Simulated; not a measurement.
Computed results, one entry a study.

**AgC (built on the sites of a database entry of LiC): phonons and vibrational spectra**

It takes space group Immm (No. 71, orthorhombic). The conventional cell has a = 3.538 Å, b = 4.862 Å, c = 6.273 Å, α = 90.00°, β = 90.00°, γ = 90.00°. Ag has 6 C at 2.26 to 2.58 Å nearest. C has 1 C at 1.28 Å and 6 Ag at 2.26 to 2.58 Å nearest. Farther neighbours are not listed.

```xyz
4
Lattice="-1.7688 2.4311 3.1367 1.7688 -2.4311 3.1367 1.7688 2.4311 -3.1367" Properties=species:S:1:pos:R:3 pbc="T T T"
Ag    0.0000    2.4311    1.3728
Ag    1.7688    0.0000    1.7640
C     0.0000    0.6417    0.0000
C     0.0000    4.2206    0.0000
```

* method: DFT PBEsol, scalar-relativistic, plane waves, PAW
* program: unnamed code
* settings of one run: cutoff 420 eV, 8×8×8 k-mesh, 2×2×2 q-mesh, fixed occupations
* cost: 2 runs, 13 min in all on 8 threads of Intel Xeon Platinum 8259CL at 2.50GHz (Skylake/Cascade Lake), shared host (the runs of this entry)
* notes: The structure was built from a prototype and need not be the compound’s stable phase. The program’s warnings: phonon interpolation lacks quadrupole term and vibrations at or below zero. The program warns that the interpolation holds no quadrupole term, so branches close to Γ can be off in this crystal. The starting cell was built on a prototype and not taken from a measurement, so the phase need not exist. With the field response the log warns that the k mesh is coarse for the force constants too, so the frequencies may not be converged. The q mesh stands for a supercell only 7.1 Å across, so branches between the solved wavevectors are rough. These are harmonic frequencies at zero temperature: anharmonic shifts, linewidths and thermal expansion are left out.
* space group (within 0.01 Å): Immm
* volume per atom: 13.5 Å³
* gap on the k-mesh: 0.725 eV
* highest optical mode at the zone centre (no LO-TO term): 1732 cm⁻¹
* top of the zone-centre spectrum with the field: 1732 cm⁻¹
* lowest optical zone-centre mode: -95.8 cm⁻¹
* mean high-frequency dielectric constant: 8.72
* largest Born charge (third of the trace): 0.733 e
* lowest mode on the q mesh (acoustic modes at Γ apart): -95.8 cm⁻¹
* highest frequency on the path or at a solved wavevector: 1748 cm⁻¹
* imaginary modes on the 2×2×2 q mesh: yes

Modes are clearly imaginary (beyond 10i cm⁻¹) at 1 of the 5 irreducible wavevectors, most at Γ (95.8i cm⁻¹), so this structure is not a minimum of the energy. Without the field, the optical modes at Γ span -96 to 1732 cm⁻¹ (negative means imaginary).

[Logs are printed without paths, hosts, clocks, repeated set-up lines and the standing remarks that a program may print on its own settings, such as how far it seeks lower states.]

[Hosts, paths, dates, database ids (printed as entryN), source tags and the programs' standing remarks are cut or masked in the printed files.]
